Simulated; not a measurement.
# Surface bands of Na(111), 11 layers

Wanted: the surface levels of Na(111), 11 layers, and its levels against the vacuum.

Calculated with an electronic-structure code; plane-wave DFT, LDA, built-in PAW.

## 1. Set-up

The cell holds 11 atoms: 11 Na. Cell: a = 5.982 Å, b = 5.982 Å, c = 30.211 Å, α = 90.0°, β = 90.0°, γ = 60.0°. Vacuum lies along c.

## 2. Relaxing the slab

The structure is relaxed first, because levels and dipoles at a surface follow the positions of the outer atoms.

File input.yaml:

```yaml
crystal:
  lattice:
    - [5.9821233688, 0.0, 0.0]
    - [2.9910616844, 5.180670806, 0.0]
    - [0.0, 0.0, 30.2109581934]
  atoms:
    - { symbol: Na, position: [0.6666666667, 0.6666666667, 0.2979051489] }
    - { symbol: Na, position: [0.0, 0.0, 0.3383241191] }
    - { symbol: Na, position: [0.3333333333, 0.3333333333, 0.3787430894] }
    - { symbol: Na, position: [0.6666666667, 0.6666666667, 0.4191620596] }
    - { symbol: Na, position: [0.0, 0.0, 0.4595810298] }
    - { symbol: Na, position: [0.3333333333, 0.3333333333, 0.5] }
    - { symbol: Na, position: [0.6666666667, 0.6666666667, 0.5404189702] }
    - { symbol: Na, position: [0.0, 0.0, 0.5808379404] }
    - { symbol: Na, position: [0.3333333333, 0.3333333333, 0.6212569106] }
    - { symbol: Na, position: [0.6666666667, 0.6666666667, 0.6616758809] }
    - { symbol: Na, position: [0.0, 0.0, 0.7020948511] }
kpoints:
  mp_grid: { grid: [12, 12, 1] }
hamiltonian:
  xc: lda
scf:
  occupations: { method: fermi_dirac, width: 0.1 }
  convergence: { dr2_threshold: 1.0e-08 }
efield:
  axis: 3
  dipole_correction: true
  ramp_position: 0.97
  ramp_width: 0.06
relax:
  f_tol: 0.01
  max_steps: 60
  constraints: [{ sites: [3, 4, 5, 6, 7] }]
output:
  write_potential: true
  write_density: true
  volumetric_format: npy
```

Command:

```bash
> dft run input.yaml --threads 4 --pin off --max-ram 6144MiB --backend cpu --events-out ev --progress --plain --runs-dir out
```

Numbers of over 12 decimals in the logs are rounded to 6 here.

What it wrote:

```text
Engine: dft, x86_64-unknown-linux-gnu
Pseudopotentials: kind: paw
Pseudopotential: Na, paw, valence charge 9, recommended cutoff 420 eV (normal), Na.paw
Functional definition: SPW92
  exchange = slater_x
  correlation = pw_c
Crystal: 11 atoms, lattice volume = 936.280 Å³
Basis set: ecut = 420 eV, 18149 PW (Γ)
Bands: 61, of which v1, the nominal top of the filled ones, is band 50 counted from 1 (49 counted from 0)
Symmetry: 6 space group operations
k-points: 19 of 144 (time reversal used)
Non-local potential: Na, projectors of the file, l = 0: 3, l = 1: 2, l = 2: 1
PAW form: soft (Blöchl's): semilocal exchange-correlation on the pseudo side does not see the compensation charge
PAW frozen core: Na, regenerated for the run's functional, and the local potential with it (the file was generated under x = pbe(κ = 0.804, μ = 0.219515), c = pbe(β = 0.066725))
PAW one-centre angular grid: Na, 110 points (default); XC on 64 Gauss nodes
Initial density: superposition of atomic densities (neutral atoms: chi_scale 0, normalization atom), corrected by the library's trained network
Initial wavefunctions: pseudopotential atomic-orbital guess
Functional: x = slater, c = lda
SCF iter   1: F=—  HF=-16131.553039 eV  |F-HF|=—  |Δ(HF+E_count)|=         —  Δρ=3.66e-3  dr2=2.26e-1  ethr=1.77e-3  p=0.000 e·Å  D=1.39e-14 V/Å  ΔV_dip=-0.00 eV  dr2_dipole=2.42e-10  V_vac-E_F(+/−)=2.54/2.54 eV  ⟨swp⟩=12.7  Hψ=5655  notcnv=0
efield: sawtooth ramp at fractional position 0.9700 (set: `efield.ramp_position`, or a place that a band, a saddle search or an elastic batch's reference lends), width 0.0600; the density the first Hamiltonian is built on has a dipole p = 0.000 e·Å; the dipole correction subtracts the counter field D = 1.39e-14 V/Å, which shifts the + side's vacuum level by -0.00 eV against the − side's; the planar-averaged density in the ramp window peaks in size at 5.9e-6 e/Å³
preconditioner: auto → LDOS  [metal: Δε(μ)=0.052 eV  Ē_g=2.793 eV  σ=0.100 eV  W_gap=0.13  n_scr=96 (ndim 8)  ℏωp=4.0 eV  f_vac=0.503  D(μ)=5.64/eV (n_scr^D=10)  β→1.0]
SCF iter   2: F=—  HF=-16131.521895 eV  |F-HF|=—  |Δ(HF+E_count)|=   3.11e-2  Δρ=2.79e-3  dr2=3.40e-2  ethr=2.28e-4  p=0.000 e·Å  D=5.60e-6 V/Å  ΔV_dip=-0.00 eV  dr2_dipole=1.57e-7  V_vac-E_F(+/−)=2.69/2.69 eV  ⟨swp⟩=2.9  Hψ=2577  notcnv=0
SCF iter   3: F=—  HF=-16131.497979 eV  |F-HF|=—  |Δ(HF+E_count)|=   2.39e-2  Δρ=4.46e-4  dr2=2.95e-3  ethr=3.44e-5  p=0.000 e·Å  D=4.82e-6 V/Å  ΔV_dip=-0.00 eV  dr2_dipole=2.38e-9  V_vac-E_F(+/−)=2.68/2.68 eV  ⟨swp⟩=2.0  Hψ=2100  notcnv=0
SCF iter   4: F=—  HF=-16131.497415 eV  |F-HF|=—  |Δ(HF+E_count)|=   5.64e-4  Δρ=6.14e-5  dr2=1.07e-4  ethr=2.98e-6  p=0.000 e·Å  D=4.12e-6 V/Å  ΔV_dip=-0.00 eV  dr2_dipole=9.07e-9  V_vac-E_F(+/−)=2.69/2.69 eV  ⟨swp⟩=3.0  Hψ=2356  notcnv=0
SCF iter   5: F=—  HF=-16131.497414 eV  |F-HF|=—  |Δ(HF+E_count)|=   7.57e-7  Δρ=1.30e-5  dr2=4.49e-6  ethr=1.08e-7  p=0.000 e·Å  D=1.07e-6 V/Å  ΔV_dip=-0.00 eV  dr2_dipole=6.18e-11  V_vac-E_F(+/−)=2.70/2.70 eV  ⟨swp⟩=2.0  Hψ=1278  notcnv=0
SCF iter   6: F=—  HF=-16131.497553 eV  |F-HF|=—  |Δ(HF+E_count)|=   1.39e-4  Δρ=3.52e-6  dr2=1.23e-7  ethr=4.53e-9  p=0.000 e·Å  D=2.34e-7 V/Å  ΔV_dip=-0.00 eV  dr2_dipole=5.24e-12  V_vac-E_F(+/−)=2.70/2.70 eV  ⟨swp⟩=2.0  Hψ=1291  notcnv=0
SCF iter   7: F=—  HF=-16131.497553 eV  |F-HF|=—  |Δ(HF+E_count)|=  9.64e-10  Δρ=1.94e-6  dr2=2.91e-8  ethr=1.01e-11  p=0.000 e·Å  D=3.73e-8 V/Å  ΔV_dip=-0.00 eV  dr2_dipole=4.30e-12  V_vac-E_F(+/−)=2.70/2.70 eV  ⟨swp⟩=9.2  Hψ=7043  notcnv=0
SCF iter   8: F=-16131.497553 eV  HF=-16131.497553 eV  |F-HF|=1.64e-11  |Δ(HF+E_count)|=   1.04e-8  Δρ=2.48e-7  dr2=1.16e-9  ethr=1.01e-11  p=0.000 e·Å  D=6.38e-8 V/Å  ΔV_dip=-0.00 eV  dr2_dipole=1.21e-13  V_vac-E_F(+/−)=2.70/2.70 eV  ⟨swp⟩=8.0  Hψ=6062  notcnv=0
SCF 1 converged in 8 iterations: F = -16131.497553 eV  dr2 = 1.16e-9
  greatest PAW one-centre occupation: 0.999 electrons in one spin orbital (limit 2), on the Na atom at site 1 (counted from 0), in its partial waves of l = 0
relax step   1: F+E_penalty+E_count = -16131.49755335 eV  Δ(F+E_penalty+E_count) = +0.000e0 eV  max|allowed force component| = 1.708e-1 eV/Å  Δτ_max = 0.0000 Å  (8 SCF iters, accepted)
Initial density: handed on by an earlier stage of this run
Initial wavefunctions: those handed on with the density
iter 1 solved again at ethr=1.05e-5 eV; its pass at ethr=3.10e-3 eV (dr2=1.04e-2 eV) is discarded
SCF iter   1: F=—  HF=-16131.530385 eV  |F-HF|=—  |Δ(HF+E_count)|=         —  Δρ=3.87e-4  dr2=6.82e-3  ethr=1.05e-5  p=0.000 e·Å  D=6.38e-8 V/Å  ΔV_dip=-0.00 eV  dr2_dipole=1.09e-13  V_vac-E_F(+/−)=2.71/2.71 eV  ⟨swp⟩=2.0  Hψ=3578  notcnv=0
efield: sawtooth ramp at fractional position 0.9700 (set: `efield.ramp_position`, or a place that a band, a saddle search or an elastic batch's reference lends), width 0.0600; the density the first Hamiltonian is built on has a dipole p = 0.000 e·Å; the dipole correction subtracts the counter field D = 6.38e-8 V/Å, which shifts the + side's vacuum level by -0.00 eV against the − side's; the planar-averaged density in the ramp window peaks in size at 1.1e-5 e/Å³
preconditioner: auto → LDOS  [metal: Δε(μ)=0.017 eV  Ē_g=2.807 eV  σ=0.100 eV  W_gap=0.04  n_scr=96 (ndim 8)  ℏωp=4.0 eV  f_vac=0.509  D(μ)=5.47/eV (n_scr^D=8)  β→1.0]
SCF iter   2: F=—  HF=-16131.529577 eV  |F-HF|=—  |Δ(HF+E_count)|=   8.08e-4  Δρ=6.49e-5  dr2=8.15e-5  ethr=6.89e-6  p=-0.000 e·Å  D=-3.08e-8 V/Å  ΔV_dip=0.00 eV  dr2_dipole=4.56e-9  V_vac-E_F(+/−)=2.69/2.69 eV  ⟨swp⟩=1.7  Hψ=1179  notcnv=0
SCF iter   3: F=—  HF=-16131.529615 eV  |F-HF|=—  |Δ(HF+E_count)|=   3.84e-5  Δρ=2.49e-5  dr2=7.83e-6  ethr=8.23e-8  p=-0.000 e·Å  D=-3.66e-7 V/Å  ΔV_dip=0.00 eV  dr2_dipole=2.84e-9  V_vac-E_F(+/−)=2.70/2.70 eV  ⟨swp⟩=2.0  Hψ=2148  notcnv=0
SCF iter   4: F=—  HF=-16131.529748 eV  |F-HF|=—  |Δ(HF+E_count)|=   1.32e-4  Δρ=2.05e-5  dr2=1.97e-6  ethr=7.91e-9  p=0.000 e·Å  D=2.60e-7 V/Å  ΔV_dip=-0.00 eV  dr2_dipole=5.53e-10  V_vac-E_F(+/−)=2.70/2.70 eV  ⟨swp⟩=2.0  Hψ=2122  notcnv=0
SCF iter   5: F=—  HF=-16131.529746 eV  |F-HF|=—  |Δ(HF+E_count)|=   1.16e-6  Δρ=2.08e-6  dr2=8.13e-8  ethr=1.99e-9  p=0.000 e·Å  D=7.71e-8 V/Å  ΔV_dip=-0.00 eV  dr2_dipole=2.15e-11  V_vac-E_F(+/−)=2.70/2.70 eV  ⟨swp⟩=2.0  Hψ=2099  notcnv=0
SCF iter   6: F=-16131.529746 eV  HF=-16131.529746 eV  |F-HF|=1.44e-10  |Δ(HF+E_count)|=   2.37e-8  Δρ=3.29e-7  dr2=2.75e-9  ethr=1.01e-11  p=-0.000 e·Å  D=-2.62e-8 V/Å  ΔV_dip=0.00 eV  dr2_dipole=4.99e-14  V_vac-E_F(+/−)=2.70/2.70 eV  ⟨swp⟩=8.9  Hψ=6496  notcnv=0
[...]
SCF iter   4: F=—  HF=-16131.567293 eV  |F-HF|=—  |Δ(HF+E_count)|=   5.34e-5  Δρ=4.43e-5  dr2=1.13e-5  ethr=1.18e-7  p=-0.000 e·Å  D=-1.43e-6 V/Å  ΔV_dip=0.00 eV  dr2_dipole=7.41e-11  V_vac-E_F(+/−)=2.74/2.74 eV  ⟨swp⟩=2.0  Hψ=2137  notcnv=0
SCF iter   5: F=—  HF=-16131.567285 eV  |F-HF|=—  |Δ(HF+E_count)|=   7.28e-6  Δρ=5.89e-6  dr2=1.08e-6  ethr=1.14e-8  p=-0.000 e·Å  D=-1.94e-6 V/Å  ΔV_dip=0.00 eV  dr2_dipole=2.84e-12  V_vac-E_F(+/−)=2.74/2.74 eV  ⟨swp⟩=2.0  Hψ=2100  notcnv=0
SCF iter   6: F=—  HF=-16131.567420 eV  |F-HF|=—  |Δ(HF+E_count)|=   1.35e-4  Δρ=1.18e-6  dr2=3.42e-8  ethr=1.09e-9  p=-0.000 e·Å  D=-2.16e-6 V/Å  ΔV_dip=0.00 eV  dr2_dipole=9.34e-12  V_vac-E_F(+/−)=2.74/2.74 eV  ⟨swp⟩=2.0  Hψ=1285  notcnv=0
SCF iter   7: F=-16131.567420 eV  HF=-16131.567420 eV  |F-HF|=3.46e-10  |Δ(HF+E_count)|=   9.73e-9  Δρ=2.70e-7  dr2=1.57e-9  ethr=1.01e-11  p=-0.000 e·Å  D=-2.25e-6 V/Å  ΔV_dip=0.00 eV  dr2_dipole=3.15e-14  V_vac-E_F(+/−)=2.74/2.74 eV  ⟨swp⟩=9.1  Hψ=6375  notcnv=0
SCF 3 converged in 7 iterations: F = -16131.567420 eV  dr2 = 1.57e-9
  greatest PAW one-centre occupation: 0.999 electrons in one spin orbital (limit 2), on the Na atom at site 9 (counted from 0), in its partial waves of l = 0
relax step   3: F+E_penalty+E_count = -16131.56742044 eV  Δ(F+E_penalty+E_count) = -3.767e-2 eV  max|allowed force component| = 8.091e-2 eV/Å  Δτ_max = 0.2000 Å  (7 SCF iters, accepted)
[...]
relax step   4: F+E_penalty+E_count = -16131.60067010 eV  Δ(F+E_penalty+E_count) = -3.325e-2 eV  max|allowed force component| = 1.192e-2 eV/Å  Δτ_max = 0.1931 Å  (7 SCF iters, accepted)
SCF iter   1: F=—  HF=-16131.600981 eV  |F-HF|=—  |Δ(HF+E_count)|=         —  Δρ=8.99e-5  dr2=5.11e-4  ethr=6.50e-6  p=0.000 e·Å  D=2.67e-6 V/Å  ΔV_dip=-0.00 eV  dr2_dipole=6.21e-10  V_vac-E_F(+/−)=2.75/2.75 eV  ⟨swp⟩=3.2  Hψ=2785  notcnv=0
efield: sawtooth ramp at fractional position 0.9700 (set: `efield.ramp_position`, or a place that a band, a saddle search or an elastic batch's reference lends), width 0.0600; the density the first Hamiltonian is built on has a dipole p = 0.000 e·Å; the dipole correction subtracts the counter field D = 2.67e-6 V/Å, which shifts the + side's vacuum level by -0.00 eV against the − side's; the planar-averaged density in the ramp window peaks in size at 6.2e-6 e/Å³
preconditioner: auto → LDOS  [metal: Δε(μ)=0.036 eV  Ē_g=2.882 eV  σ=0.100 eV  W_gap=0.09  n_scr=96 (ndim 8)  ℏωp=4.0 eV  f_vac=0.527  D(μ)=5.26/eV (n_scr^D=8)  β→1.0]
SCF iter   2: F=—  HF=-16131.600945 eV  |F-HF|=—  |Δ(HF+E_count)|=   3.69e-5  Δρ=1.57e-5  dr2=6.99e-6  ethr=5.16e-7  p=0.000 e·Å  D=3.38e-6 V/Å  ΔV_dip=-0.00 eV  dr2_dipole=5.41e-12  V_vac-E_F(+/−)=2.75/2.75 eV  ⟨swp⟩=1.0  Hψ=1349  notcnv=0
SCF iter   3: F=—  HF=-16131.601078 eV  |F-HF|=—  |Δ(HF+E_count)|=   1.34e-4  Δρ=5.51e-6  dr2=4.04e-7  ethr=7.06e-9  p=0.000 e·Å  D=1.25e-6 V/Å  ΔV_dip=-0.00 eV  dr2_dipole=7.90e-12  V_vac-E_F(+/−)=2.75/2.75 eV  ⟨swp⟩=2.0  Hψ=1284  notcnv=0
SCF iter   4: F=—  HF=-16131.601078 eV  |F-HF|=—  |Δ(HF+E_count)|=   1.31e-7  Δρ=4.26e-6  dr2=9.55e-8  ethr=4.08e-10  p=0.000 e·Å  D=4.13e-7 V/Å  ΔV_dip=-0.00 eV  dr2_dipole=1.75e-12  V_vac-E_F(+/−)=2.75/2.75 eV  ⟨swp⟩=2.0  Hψ=2139  notcnv=0
SCF iter   5: F=-16131.601078 eV  HF=-16131.601078 eV  |F-HF|=1.91e-9  |Δ(HF+E_count)|=   5.66e-8  Δρ=5.79e-7  dr2=5.16e-9  ethr=1.01e-11  p=0.000 e·Å  D=2.28e-7 V/Å  ΔV_dip=-0.00 eV  dr2_dipole=1.90e-12  V_vac-E_F(+/−)=2.75/2.75 eV  ⟨swp⟩=6.5  Hψ=7163  notcnv=0
SCF 5 converged in 5 iterations: F = -16131.601078 eV  dr2 = 5.16e-9
relax step   5: F+E_penalty+E_count = -16131.60107831 eV  Δ(F+E_penalty+E_count) = -4.082e-4 eV  max|allowed force component| = 1.907e-3 eV/Å  Δτ_max = 0.0245 Å  (5 SCF iters, accepted)
NSCF: frozen V_eff on 19 k-points
the band table was solved once a step of the walk had ended and its energy, with any forces and stress, was formed, with the checks that follow a solve (5261 applications of the Hamiltonian). They found nothing against the state; the energy, forces and stress were not computed again (output.eigenvalues in the input reference)
WARN: The output density's exchange-correlation potential varies sharply where the density is thin. Do not read a vacuum level from v_tot or v_xc, or from such a field of the output density. On a cell that repeats whose density bears no net charge and no dipole along the vacuum's axis use v_es (v_loc + v_h of the components); under efield.dipole_correction with no amplitude use v_es + v_field, which holds any externa [...]
SCF converged after 5 iterations
Free energy (F): -16131.601078 eV
Harris-Foulkes:  -16131.601078 eV  (|F-HF|=1.91e-9)
Internal energy: -16131.425769 eV  (E = F + TS)
E sigma→0 (E₀):  -16131.513424 eV
Entropy (-TS):   -0.175309 eV (-15.937 meV/atom)
Fermi energy:    -0.822039 eV
Dipole field:    D = 0.000001 V/Å  (p = 0.000006 e·Å, saw-weighted, corrected)
Work function:   Φ+ = 2.7480 eV   Φ− = 2.7480 eV
Levels:          The Fermi level and band energies are counted from a zero that moves with the ramp; work functions are not
--- Per-component energies (eV) ---
  E_band       = -2907.858330
  E_kinetic    = 1319.611580
  E_local      = -63699.893706  (includes V_loc(G=0)·N_el)
  E_nonlocal   = 1282.568744
  E_hartree    = 29583.531375
  E_xc         = -408.958731
  E_vxc        = -532.115689  (∫ρ·V_xc dr)
  E_paw        = -2691.551978  (= ΣΔE_a)
  E_vpaw       = -445.101613  (= ΣTr[D̂ρ^β])
  E_aug_tail   = -0.000162  (compensation charges beyond the density's cutoff)
  E_efield     = 0.000000  (sawtooth field / dipole correction)
  E_vefield    = 0.000000  (∫n·V_field dr)
  E_ewald      = 18481.717318
  E_core_change = 1.549790  (= ΣΔE_core)
  E_smearing   = -0.175309  (= −TS)
  E_closure    = 0.000000  (closes the sum)
  Σ components = -16131.601078   (vs F -16131.601078, Δ=0.00e0)
--- Forces (eV/Å), atoms counted from 1 ---
  atom   1  Na    -0.00000000     0.00000000    -0.00173839
  atom   2  Na     0.00000000    -0.00000000     0.00104829
  atom   3  Na    -0.00000000     0.00000000     0.00190702
  atom   4  Na     0.00000000     0.00000000     0.10976618
  atom   5  Na     0.00000000     0.00000000     0.07477554
  atom   6  Na    -0.00000000     0.00000000    -0.00001295
  atom   7  Na    -0.00000000    -0.00000000    -0.07481042
  atom   8  Na    -0.00000000    -0.00000000    -0.10982011
  atom   9  Na     0.00000000    -0.00000000    -0.00189026
  atom  10  Na     0.00000000     0.00000000    -0.00100388
  atom  11  Na     0.00000000    -0.00000000     0.00178528
  max |Σ_I F_I| component: 6.31e-6 eV/Å
--- Band table (eV; the first three rows and the last of 19) ---
  k-point 0: bands = [... 46 lower, -2.6586, -1.6035, -0.5471, 0.4788, 1.2693, 1.2693, 1.3406, 1.3504, ... 7 higher]
  k-point 1: bands = [... 46 lower, -2.6195, -1.5653, -0.5098, 0.5143, 0.6498, 0.9163, 1.0310, 1.2872, ... 7 higher]
  k-point 2: bands = [... 46 lower, -2.5024, -1.4510, -0.3987, -0.0973, 0.3026, 0.5968, 0.6229, 0.9715, ... 7 higher]
  k-point 18: bands = [... 46 lower, -2.0056, -1.7133, -1.7133, -1.5126, -0.8747, -0.8747, -0.6293, 0.1971, ... 7 higher]
--- Relaxed structure (5 steps of the walk, 5 accepted, 0 SCFs on fresh bases) ---
  F+E_penalty+E_count = -16131.60107831 eV   max|allowed force component| = 1.907e-3 eV/Å
  atoms:
    - { symbol: Na, position: [0.666667, 0.666667, 0.310944] }
    - { symbol: Na, position: [3.382380324389376e-18, 0, 0.347373] }
    - { symbol: Na, position: [0.333333, 0.333333, 0.378273] }
    - { symbol: Na, position: [0.666667, 0.666667, 0.4191620596] }
    - { symbol: Na, position: [0.0, 0.0, 0.4595810298] }
    - { symbol: Na, position: [0.333333, 0.333333, 0.5] }
    - { symbol: Na, position: [0.666667, 0.666667, 0.540419] }
    - { symbol: Na, position: [0.0, 0.0, 0.5808379404] }
    - { symbol: Na, position: [0.333333, 0.333333, 0.621725] }
    - { symbol: Na, position: [0.666667, 0.666667, 0.652624] }
    - { symbol: Na, position: [-4.8747889896505305e-18, 0, 0.689053] }
```

It took 2 min on 4 threads of AMD EPYC 7R43, shared host; peak memory 1.7 GiB; 7.7 min of CPU time.

Step by step:

```tsv
step	energy less that of the first step (eV)	largest force component (eV/Å)
1	0.0000	0.1708
2	-0.0322	0.1491
3	-0.0699	0.0809
4	-0.1031	0.0119
5	-0.1035	0.0019
```

The run keeps the 6 symmetry operations that it works with, so distortions that break them were not tested.

The atoms that moved most (Å):

```tsv
atom	dx	dy	dz	length
Na11	0.000	0.000	-0.394	0.394
Na1	0.000	0.000	0.394	0.394
Na10	0.000	0.000	-0.273	0.273
Na2	0.000	0.000	0.273	0.273
Na3	0.000	0.000	-0.014	0.014
Na9	0.000	0.000	0.014	0.014
```

Numbers from this step:

| Property | Result |
| --- | --- |
| energy at zero smearing | -16131.5134 eV |
| work function, upper face | 2.748 eV |

The relaxation took 5 steps and lowered the energy by 0.10 eV; the largest force on the free atoms ends at 0.0019 eV/Å.

The work function of the upper face is 2.75 eV.

(Part 1 of 2 ends here.)

[Logs are printed without paths, hosts, clocks, repeated set-up lines and the standing remarks that a program may print on its own settings, such as how far it seeks lower states.]

[Hosts, paths, dates, database ids (printed as entryN), source tags and the programs' standing remarks are cut or masked in the printed files.]

[Maps of the electrostatic potential energy from the program leave out the sawtooth potential of an applied field or a dipole correction, so their vacuum need not be flat; planar profiles and work functions include it.]
